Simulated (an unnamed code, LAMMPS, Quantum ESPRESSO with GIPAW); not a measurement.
# 17O and 91Zr NMR of a model of amorphous zirconia

Wanted: shieldings and quadrupolar couplings for each kind of site. The system is an amorphous zirconia of 36 atoms, Zr12O24.

## Step 1: A classical quench

A disordered network takes many picoseconds of dynamics to form, which is cheap only with a classical potential.

12 ZrO2 are placed at random in a cube, melted at 3000 K and cooled at 20 K/ps under a pair potential with partial charges, then annealed from 600 K and put through a short minimisation. The parameters are a working set for making starting structures, not a validated force field for this composition.

The input, glass.data:

```
glass

36 atoms
2 atom types

0 7.6970 xlo xhi
0 7.6970 ylo yhi
0 7.6970 zlo zhi

Masses

1 91.224 # Zr
2 15.999 # O

Atoms # charge

1 1 2.4000 7.2971 2.9669 5.2345
2 1 2.4000 4.6901 5.9941 0.9288
3 1 2.4000 6.1331 6.0346 4.6082
4 1 2.4000 2.9713 5.2679 1.1029
5 1 2.4000 5.5455 1.1060 6.3889
6 1 2.4000 7.1646 0.2435 1.0789
7 1 2.4000 7.3204 4.6602 6.9430
8 1 2.4000 6.9201 5.0580 3.3465
9 1 2.4000 2.7978 0.3186 5.7313
10 1 2.4000 0.9653 5.0942 0.5894
11 1 2.4000 0.8267 6.5630 6.6056
12 1 2.4000 4.3391 3.2513 6.2053
13 2 -1.2000 4.0452 0.1396 4.4830
14 2 -1.2000 3.2279 2.3774 0.8402
15 2 -1.2000 1.9288 7.6008 3.1621
16 2 -1.2000 3.8943 4.3672 4.0786
17 2 -1.2000 4.8073 3.9477 2.5606
18 2 -1.2000 2.9659 1.1741 2.2199
19 2 -1.2000 7.2356 3.5034 2.4517
20 2 -1.2000 0.7373 2.8802 7.1630
21 2 -1.2000 1.7515 6.7715 0.5107
22 2 -1.2000 6.9234 0.9945 2.7252
23 2 -1.2000 5.1326 4.8519 5.8563
24 2 -1.2000 1.4749 2.7425 1.1345
[... 9 lines left out ...]
34 2 -1.2000 7.6541 1.1316 7.2270
35 2 -1.2000 3.5191 6.1064 4.0857
36 2 -1.2000 4.3017 6.7758 6.3300
```

The input, in.glass:

```
units metal
atom_style charge
boundary p p p
read_data glass.data
pair_style hybrid/overlay coul/dsf 0.25 8.0 pedone 5.5
pair_coeff * * coul/dsf
pair_coeff 1 1 pedone 0 1 1 20 # Zr-Zr
pair_coeff 1 2 pedone 0.206237 2.479675 2.436997 1 # Zr-O
pair_coeff 2 2 pedone 0.042395 1.379316 3.618701 22 # O-O
neigh_modify every 1 delay 0 check yes one 4000
minimize 1e-6 1e-6 300 3000
reset_timestep 0
timestep 0.001
velocity all create 3000 5216 mom yes rot yes
thermo_style custom step temp pe press vol density
thermo 5000
fix 1 all nvt temp 3000 3000 0.1
run 20000
unfix 1
timestep 0.002
thermo 5625
dump 1 all custom 13500 quench.dump id type xs ys zs
dump_modify 1 sort id
fix 2 all nvt temp 3000 300 0.1
run 67500
unfix 2
undump 1
thermo 2500
fix 3 all npt temp 600 300 0.1 iso 1.0 1.0 1.0
run 15000
unfix 3
fix 4 all box/relax iso 0.0
minimize 1e-10 1e-8 2000 20000
write_dump all custom final.dump id type xs ys zs modify sort id
```

The run is started by

```console
$ lmp -in in.glass -log none -nocite
```

Numbers of over 12 decimals in the logs are rounded to 6 here.

Output:

```text
LAMMPS
  orthogonal box = (0 0 0) to (7.697 7.697 7.697)
  36 atoms
   Step          Temp          E_pair         E_mol          TotEng         Press
         0   0             -77.836373      0             -77.836373      1091468.5
       102   0             -544.43385      0             -544.43385      80737.757
102 steps with 36 atoms
Minimization stats:
  Stopping criterion = linesearch alpha is zero
  Energy initial, next-to-last, final =
     -77.836373  -544.433853371518  -544.433853371518
   Step          Temp          PotEng         Press          Volume        Density
         0   3000          -544.43385      112529.08      455.9996       5.3846081
      5000   3753.1171     -537.099        103075.15      455.9996       5.3846081
     10000   3223.6796     -533.58545      94969.583      455.9996       5.3846081
     15000   3113.6925     -538.21191      69982.057      455.9996       5.3846081
     20000   2581.789      -536.35369      120025.17      455.9996       5.3846081
20000 steps with 36 atoms
   Step          Temp          PotEng         Press          Volume        Density
     20000   2581.789      -536.35369      120025.17      455.9996       5.3846081
     22500   2693.6617     -534.38377      59475.23       455.9996       5.3846081
     28125   2351.447      -532.46231      101642.79      455.9996       5.3846081
     33750   2159.8493     -537.13048      68062.225      455.9996       5.3846081
     39375   2170.059      -536.3863       64174.883      455.9996       5.3846081
     45000   2372.606      -539.42662      51814.619      455.9996       5.3846081
     50625   2241.6154     -540.93238     -2880.2056      455.9996       5.3846081
     56250   1825.6477     -543.31752      46426.872      455.9996       5.3846081
     61875   1290.3367     -544.29293      56479.874      455.9996       5.3846081
     67500   1196.2889     -544.18908      55203.069      455.9996       5.3846081
     73125   737.80711     -546.64296      45660.54       455.9996       5.3846081
     78750   751.2587      -546.82063      71391.829      455.9996       5.3846081
     84375   475.51354     -547.85977      7656.3249      455.9996       5.3846081
     87500   329.9031      -548.88138      30877.222      455.9996       5.3846081
67500 steps with 36 atoms
   Step          Temp          PotEng         Press          Volume        Density
     87500   329.9031      -548.88138      30877.222      455.9996       5.3846081
     90000   479.54961     -547.06454     -2352.3107      462.1668       5.3127553
     92500   586.18882     -547.86461      11866.395      458.30844      5.3574818
     95000   458.4422      -547.4207      -3108.5261      464.5234       5.2858029
     97500   395.47798     -548.27003     -35631.215      466.78115      5.2602363
    100000   415.17235     -548.23694      3989.1959      459.25061      5.3464907
    102500   289.33026     -548.71904     -11162.395      459.91442      5.338774
15000 steps with 36 atoms
WARNING: Energy due to 1 extra global DOFs will be included in minimizer energies
   Step          Temp          PotEng         Press          Volume        Density
    102500   289.33026     -548.71904     -11162.395      459.91442      5.338774
    102713   289.33026     -549.94185      3300.8861      456.10526      5.3833607
213 steps with 36 atoms
Minimization stats:
  Stopping criterion = linesearch alpha is zero
  Energy initial, next-to-last, final =
     -548.719037439266  -549.941846834111  -549.941846834111
```

## Step 2: Relaxation by DFT

Shieldings move by ppm for hundredths of an ångström, so the atoms must first be relaxed by DFT. Cell and atoms are free.

This step: DFT, PBE, plane waves, PAW, scalar-relativistic, relaxation; PAW set soft_1 (unnamed code).

The input, input.yaml:

```yaml
crystal:
  lattice:
    - [7.6975944322, 0.0, 0.0]
    - [0.0, 7.6975944322, 0.0]
    - [0.0, 0.0, 7.6975944322]
  atoms:
    - { symbol: Zr, position: [0.989693, 0.265093, 0.646228] }
    - { symbol: Zr, position: [0.538143, 0.76547, 0.136282] }
    - { symbol: Zr, position: [0.81579, 0.87908, 0.443883] }
    - { symbol: Zr, position: [0.248591, 0.686961, 0.469139] }
    - { symbol: Zr, position: [0.680749, 0.152213, 0.029568] }
    - { symbol: Zr, position: [0.221558, 0.098328, 0.276961] }
    - { symbol: Zr, position: [0.933261, 0.532049, 0.204089] }
    - { symbol: Zr, position: [0.553441, 0.389147, 0.394111] }
    - { symbol: Zr, position: [0.410749, 0.077778, 0.717861] }
    - { symbol: Zr, position: [0.297322, 0.41265, 0.004702] }
    - { symbol: Zr, position: [0.021635, 0.840394, 0.870931] }
    - { symbol: Zr, position: [0.652128, 0.56732, 0.76499] }
    - { symbol: O, position: [0.440523, 0.229213, 0.159398] }
    - { symbol: O, position: [0.752979, 0.332162, 0.212985] }
    - { symbol: O, position: [0.163273, 0.967187, 0.051923] }
    - { symbol: O, position: [0.729036, 0.955872, 0.202123] }
    - { symbol: O, position: [0.883912, 0.102858, 0.850299] }
    - { symbol: O, position: [0.087674, 0.474271, 0.508983] }
    - { symbol: O, position: [0.011866, 0.07468, 0.460529] }
    - { symbol: O, position: [0.092913, 0.596671, 0.975646] }
    - { symbol: O, position: [0.769733, 0.64219, 0.002016] }
    - { symbol: O, position: [0.027725, 0.751741, 0.327507] }
    - { symbol: O, position: [0.361832, 0.21363, 0.486578] }
    - { symbol: O, position: [0.448373, 0.617881, 0.931331] }
    - { symbol: O, position: [0.548292, 0.306818, 0.850716] }
    - { symbol: O, position: [0.849594, 0.746389, 0.680989] }
    - { symbol: O, position: [0.460009, 0.572968, 0.581043] }
    - { symbol: O, position: [0.102997, 0.320386, 0.172509] }
    - { symbol: O, position: [0.75564, 0.385501, 0.58953] }
    - { symbol: O, position: [0.700274, 0.643724, 0.335885] }
    - { symbol: O, position: [0.63348, 0.017256, 0.577863] }
    - { symbol: O, position: [0.377061, 0.879899, 0.326745] }
    - { symbol: O, position: [0.375901, 0.551074, 0.249295] }
    - { symbol: O, position: [0.208305, 0.25065, 0.80387] }
    - { symbol: O, position: [0.222574, 0.868907, 0.679496] }
    - { symbol: O, position: [0.526637, 0.954881, 0.930546] }
  symmetry: { detect: false }
kpoints:
  mp_grid: { grid: [2, 2, 2] }
scf:
  occupations: { method: fermi_dirac, width: 0.05 }
hamiltonian:
  xc: pbe
  pseudopotentials: { kind: paw, paw: { folder: soft_1 } }
output:
  forces: true
  stress: true
relax:
  f_tol: 0.04
  max_steps: 100
  escape_saddle: false
  cell: { stress_tol: 0.4, fix: [] }
```

The run is started by

```console
$ dft run input.yaml --threads 4 --pin off --max-ram 16384MiB --backend cpu --events-out ev --progress --plain --runs-dir out
```

Output:

```text
Engine: dft, x86_64-unknown-linux-gnu
Pseudopotentials: kind: paw
Pseudopotential: Zr, paw, valence charge 12, recommended cutoff 420 eV (normal), soft_1/Zr.paw
Pseudopotential: O, paw, valence charge 6, recommended cutoff 420 eV (normal), soft_1/O.paw
Functional definition: PBE
  parameter kappa = 0.804
  parameter beta = 0.066725
  exchange = pbe_x(kappa = kappa, mu = beta*pi^2/3)
  correlation = pbe_c(beta = beta)
Crystal: 36 atoms, lattice volume = 456.105 Å³
Basis set: ecut = 420 eV, 8925 PW (Γ), exchange–correlation on 108×108×108 points (8 copies of the dense FFT grid, shifted against one another)
Bands: 180, of which v1, the nominal top of the filled ones, is band 144 counted from 1 (143 counted from 0)
Symmetry: 1 space group operations
k-points: 8
Non-local potential: Zr, projectors of the file, l = 0: 3, l = 1: 2, l = 2: 2, l = 3: 1
Non-local potential: O, projectors of the file, l = 0: 2, l = 1: 2, l = 2: 1
PAW form: soft (Blöchl's): semilocal exchange-correlation on the pseudo side does not see the compensation charge
PAW one-centre angular grid: Zr, 590 points (default); XC on 64 Gauss nodes
PAW one-centre angular grid: O, 110 points (default); XC on 64 Gauss nodes
Initial density: superposition of atomic densities (chi_scale 0.1, normalization cell, long waves kept (reshape's long-wave potential 0.06 eV rms))
Initial wavefunctions: pseudopotential atomic-orbital guess
Functional: x = pbe(κ = 0.804, μ = 0.219515), c = pbe(β = 0.066725)
SCF iter   1: F=—  HF=-63884.551725 eV  |F-HF|=—  |Δ(HF+E_count)|=         —  Δρ=5.53e-2  dr2=1.49e1  ethr=3.10e-3  ⟨swp⟩=5.2  Hψ=5398  notcnv=0  defer=23
preconditioner: auto → Resta (q_TF=auto, 2.527 Å⁻¹)  ε∞=4.0  [insulator: Δε(μ)=3.014 eV  Ē_g=16.393 eV  σ=0.050 eV  W_gap=1.00  n_scr=122 (ndim 8)  ℏωp=28.3 eV  f_vac=0.000  D(μ)=0.00/eV (n_scr^D=0)  ε∞_Penn≈4.0]
SCF iter   2: F=—  HF=-63882.854829 eV  |F-HF|=—  |Δ(HF+E_count)|=    1.70e0  Δρ=3.06e-2  dr2=4.45e0  ethr=3.10e-3  ⟨swp⟩=3.0  Hψ=2471  notcnv=0  defer=236
SCF iter   3: F=—  HF=-63882.508148 eV  |F-HF|=—  |Δ(HF+E_count)|=   3.47e-1  Δρ=6.06e-3  dr2=2.32e-1  ethr=1.54e-3  ⟨swp⟩=3.5  Hψ=2169  notcnv=0  defer=236
SCF iter   4: F=—  HF=-63882.548969 eV  |F-HF|=—  |Δ(HF+E_count)|=   4.08e-2  Δρ=1.95e-3  dr2=1.47e-2  ethr=8.05e-5  ⟨swp⟩=2.5  Hψ=2058  notcnv=0  defer=236
SCF iter   5: F=—  HF=-63882.563625 eV  |F-HF|=—  |Δ(HF+E_count)|=   1.47e-2  Δρ=5.35e-4  dr2=1.29e-3  ethr=5.10e-6  ⟨swp⟩=2.5  Hψ=2077  notcnv=0  defer=230
SCF iter   6: F=—  HF=-63882.564978 eV  |F-HF|=—  |Δ(HF+E_count)|=   1.35e-3  Δρ=2.73e-4  dr2=2.72e-4  ethr=4.47e-7  ⟨swp⟩=2.0  Hψ=2192  notcnv=0  defer=230
SCF iter   7: F=—  HF=-63882.565073 eV  |F-HF|=—  |Δ(HF+E_count)|=   9.54e-5  Δρ=4.94e-5  dr2=1.13e-5  ethr=9.44e-8  ⟨swp⟩=2.0  Hψ=1974  notcnv=0  defer=230
SCF iter   8: F=—  HF=-63882.566245 eV  |F-HF|=—  |Δ(HF+E_count)|=   1.17e-3  Δρ=2.40e-5  dr2=2.22e-6  ethr=3.91e-9  ⟨swp⟩=2.0  Hψ=2345  notcnv=0  defer=230
SCF iter   9: F=—  HF=-63882.566246 eV  |F-HF|=—  |Δ(HF+E_count)|=   6.45e-7  Δρ=5.82e-6  dr2=1.67e-7  ethr=7.72e-10  ⟨swp⟩=2.0  Hψ=1974  notcnv=0  defer=230
SCF iter  10: F=-63882.566246 eV  HF=-63882.566246 eV  |F-HF|=2.58e-9  |Δ(HF+E_count)|=   1.20e-7  Δρ=1.77e-6  dr2=1.48e-8  ethr=3.47e-11  ⟨swp⟩=4.0  Hψ=4334  notcnv=0
SCF 1 converged in 10 iterations: F = -63882.566246 eV  dr2 = 1.48e-8
[...]
relax step   1: F+E_penalty+E_count = -63882.56624572 eV  Δ(F+E_penalty+E_count) = +0.000e0 eV  max|allowed force component| = 1.243e0 eV/Å  Δτ_max = 0.0000 Å  P = +0.134 GPa  Ω = 456.105 Å³  (10 SCF iters, dr2 threshold 1.00e-7 eV, accepted)
[...]
SCF converged after 5 iterations
Free energy (F): -63883.516707 eV
Harris-Foulkes:  -63883.516707 eV  (|F-HF|=4.99e-9)
Internal energy: -63883.516707 eV  (E = F + TS)
E sigma→0 (E₀):  -63883.516707 eV
Fermi energy:    10.743170 eV
--- Per-component energies (eV) ---
  E_band       = -1498.334232
  E_kinetic    = 7843.092963
  E_local      = -16543.441153  (includes V_loc(G=0)·N_el)
  E_nonlocal   = 2118.689637
  E_hartree    = 5824.132283
  E_xc         = -3590.287121
  E_vxc        = -4405.343820  (∫ρ·V_xc dr)
  E_paw        = -39461.792769  (= ΣΔE_a)
  E_vpaw       = -2159.617734  (= ΣTr[D̂ρ^β])
  E_aug_tail   = 0.018261  (compensation charges beyond the density's cutoff)
  E_ewald      = -20073.928809
  E_smearing   = -0.000000  (= −TS)
  E_closure    = -0.000000  (closes the sum)
  Σ components = -63883.516707   (vs F -63883.516707, Δ=0.00e0)
--- Forces (eV/Å), atoms counted from 1 ---
  atom   1  Zr    -0.00297693     0.00551527    -0.02001405
  atom   2  Zr     0.00712681     0.00949402    -0.00547111
  atom   3  Zr    -0.00400803     0.01074120     0.01436616
  atom   4  Zr    -0.00856698    -0.00672229     0.01577626
  atom   5  Zr    -0.02196588     0.00992125     0.00441751
  atom   6  Zr     0.00476552    -0.00082110    -0.00160397
  atom   7  Zr     0.00657400    -0.00612033    -0.01815385
  atom   8  Zr    -0.00477526     0.00064966    -0.01694258
  atom   9  Zr     0.00917718    -0.01280785     0.00994118
  atom  10  Zr     0.00961759    -0.00028583     0.00362656
  atom  11  Zr     0.00204764    -0.01026679     0.01435276
  atom  12  Zr     0.00548723     0.00840599     0.00169857
  atom  13  O     -0.00115475     0.00086207     0.00226381
  atom  14  O      0.00664603     0.00274556     0.00039819
[...]
atom  32  O      0.00526351    -0.00719735    -0.00207309
  atom  33  O     -0.00543117     0.00434497    -0.00162896
  atom  34  O     -0.00253769     0.00105766    -0.00112097
  atom  35  O     -0.00056063     0.00469377     0.00301764
  atom  36  O     -0.00708686     0.00411532    -0.00664397
  max |Σ_I F_I| component: 9.07e-6 eV/Å
--- Stress (GPa, compression-positive) ---
        0.033414      -0.084267       0.083420
       -0.084267       0.034315      -0.101732
        0.083420      -0.101732       0.146202
  P = ⅓ Tr σ = 0.0713 GPa (0.713 kbar)
--- Relaxed structure (8 steps of the walk, 7 accepted, 1 SCFs on fresh bases) ---
  F+E_penalty+E_count = -63883.51670732 eV   max|allowed force component| = 2.197e-2 eV/Å   (the final SCF, on the basis selected at the relaxed cell)
  cell:  # Å, volume = 463.4782 Å³
    - [7.711508, -0.132802, 0.075156]
    - [-0.132802, 7.700173, -0.105809]
    - [0.075156, -0.105809, 7.809769]
  atoms:
    - { symbol: Zr, position: [0.996846, 0.264006, 0.646098] }
    - { symbol: Zr, position: [0.534493, 0.769431, 0.140247] }
    - { symbol: Zr, position: [0.808566, 0.876670, 0.444744] }
    - { symbol: Zr, position: [0.253007, 0.681285, 0.481480] }
    - { symbol: Zr, position: [0.690050, 0.144372, 0.021034] }
    - { symbol: Zr, position: [0.213192, 0.097725, 0.266467] }
    - { symbol: Zr, position: [0.933770, 0.543280, 0.177965] }
    - { symbol: Zr, position: [0.549877, 0.389584, 0.381720] }
    - { symbol: Zr, position: [0.420139, 0.077560, 0.711678] }
    - { symbol: Zr, position: [0.302560, 0.404389, -0.00143593] }
    - { symbol: Zr, position: [0.021709, 0.825604, 0.872487] }
    - { symbol: Zr, position: [0.659456, 0.560817, 0.758721] }
    - { symbol: O, position: [0.428868, 0.230552, 0.161992] }
    - { symbol: O, position: [0.747309, 0.343459, 0.198462] }
    - { symbol: O, position: [0.108917, 0.965577, 0.067612] }
    - { symbol: O, position: [0.720113, 0.968590, 0.209248] }
    - { symbol: O, position: [0.879067, 0.106516, 0.841838] }
    - { symbol: O, position: [0.112766, 0.484918, 0.574128] }
    - { symbol: O, position: [0.0067992, 0.082650, 0.456278] }
    - { symbol: O, position: [0.106269, 0.594704, 0.968919] }
    - { symbol: O, position: [0.791495, 0.671106, -0.010720] }
    - { symbol: O, position: [0.032342, 0.727067, 0.341066] }
    - { symbol: O, position: [0.370646, 0.217842, 0.490203] }
    - { symbol: O, position: [0.459710, 0.612878, 0.934635] }
    - { symbol: O, position: [0.549238, 0.299171, 0.851337] }
    - { symbol: O, position: [0.845243, 0.746438, 0.672128] }
[...]
- { symbol: O, position: [0.361250, 0.884653, 0.311295] }
    - { symbol: O, position: [0.381254, 0.553200, 0.260125] }
    - { symbol: O, position: [0.209056, 0.240454, 0.810016] }
    - { symbol: O, position: [0.224598, 0.867744, 0.688246] }
    - { symbol: O, position: [0.512961, 0.958479, 0.938239] }
```

Run time: 1.8 min. Hardware: 4 threads of Intel Xeon Platinum 8259CL at 2.50GHz (Skylake/Cascade Lake), shared host; peak memory 2 GiB; 6.7 min of CPU time.

The steps of the relaxation:

```tsv
step	energy less that of the first step (eV)	largest force component (eV/Å)	pressure (GPa)	volume (Å³)
1	0.0000	1.2431	0.13	456.11
2	-0.4788	0.8636	-0.20	456.27
3	-0.6609	0.3426	0.00	456.82
4	-0.8416	0.1461	0.15	459.89
5	-0.9005	0.1064	0.04	462.11
6	-0.9159	0.0945	-0.11	463.85
7	-0.9150	0.1184	0.05	463.60
8	-0.9210	0.0219	-0.04	463.48
9*	-0.9505	0.0220	0.07	463.48
```

Relaxation steps marked * repeat the geometry before them on a plane-wave basis chosen anew for their cell, so energy and pressure can jump there. Relaxation step 7 was tried and not accepted.

```tsv
cell as run	before	after	change
a (Å)	7.698	7.713	+0.2 %
b (Å)	7.698	7.702	+0.1 %
c (Å)	7.698	7.811	+1.5 %
α (°)	90.00	91.57	+1.7 %
β (°)	90.00	88.88	-1.2 %
γ (°)	90.00	91.98	+2.2 %
volume (Å³/atom)	12.67	12.87	+1.6 %
```

The atoms that moved most (Å, as changes of fractional coordinates times the final cell):

```tsv
atom	dx	dy	dz	length
O18	0.197	0.072	0.510	0.551
O15	-0.418	-0.007	0.119	0.434
O21	0.163	0.221	-0.101	0.293
O31	-0.125	-0.220	-0.032	0.255
O22	0.040	-0.192	0.109	0.224
Zr7	0.000	0.089	-0.205	0.224
O32	-0.124	0.040	-0.122	0.179
O27	0.158	0.053	-0.010	0.167
```

The relaxed structure:

```cif
data_structure
_symmetry_space_group_name_H-M 'P 1'
_symmetry_Int_Tables_number 1
_cell_length_a 7.7130
_cell_length_b 7.7020
_cell_length_c 7.8108
_cell_angle_alpha 91.573
_cell_angle_beta 88.877
_cell_angle_gamma 91.982
_cell_volume 463.48
loop_
_atom_site_label
_atom_site_type_symbol
_atom_site_fract_x
_atom_site_fract_y
_atom_site_fract_z
_atom_site_occupancy
Zr1 Zr 0.99685 0.26401 0.64610 1
Zr2 Zr 0.53449 0.76943 0.14025 1
Zr3 Zr 0.80857 0.87667 0.44474 1
Zr4 Zr 0.25301 0.68128 0.48148 1
Zr5 Zr 0.69005 0.14437 0.02103 1
Zr6 Zr 0.21319 0.09772 0.26647 1
Zr7 Zr 0.93377 0.54328 0.17797 1
Zr8 Zr 0.54988 0.38958 0.38172 1
Zr9 Zr 0.42014 0.07756 0.71168 1
Zr10 Zr 0.30256 0.40439 0.99856 1
Zr11 Zr 0.02171 0.82560 0.87249 1
Zr12 Zr 0.65946 0.56082 0.75872 1
O13 O 0.42887 0.23055 0.16199 1
O14 O 0.74731 0.34346 0.19846 1
O15 O 0.10892 0.96558 0.06761 1
O16 O 0.72011 0.96859 0.20925 1
O17 O 0.87907 0.10652 0.84184 1
O18 O 0.11277 0.48492 0.57413 1
O19 O 0.00680 0.08265 0.45628 1
O20 O 0.10627 0.59470 0.96892 1
O21 O 0.79149 0.67111 0.98928 1
O22 O 0.03234 0.72707 0.34107 1
O23 O 0.37065 0.21784 0.49020 1
O24 O 0.45971 0.61288 0.93463 1
O25 O 0.54924 0.29917 0.85134 1
O26 O 0.84524 0.74644 0.67213 1
O27 O 0.48064 0.58017 0.57967 1
O28 O 0.10338 0.33455 0.17894 1
O29 O 0.75934 0.37650 0.58762 1
O30 O 0.70193 0.65303 0.32053 1
O31 O 0.61680 0.98832 0.57353 1
O32 O 0.36125 0.88465 0.31130 1
O33 O 0.38125 0.55320 0.26013 1
O34 O 0.20906 0.24045 0.81002 1
O35 O 0.22460 0.86774 0.68825 1
O36 O 0.51296 0.95848 0.93824 1
```

(Continued in part 2 of 3.)

[Banner, clock, file and message-heading lines were taken out of the pw.x and gipaw.x logs.]

[Logs are printed without paths, hosts, clocks, repeated set-up lines and the standing remarks that a program may print on its own settings, such as how far it seeks lower states.]

[Hosts, paths, dates, database ids (printed as entryN), source tags and the programs' standing remarks are cut or masked in the printed files.]

[Where a shifted k mesh is named, it is that of the shielding runs; field gradients and relaxations by the unnamed code can have run on the unshifted mesh.]

[This study's Quantum ESPRESSO runs used a patched development version (8.0dev).]
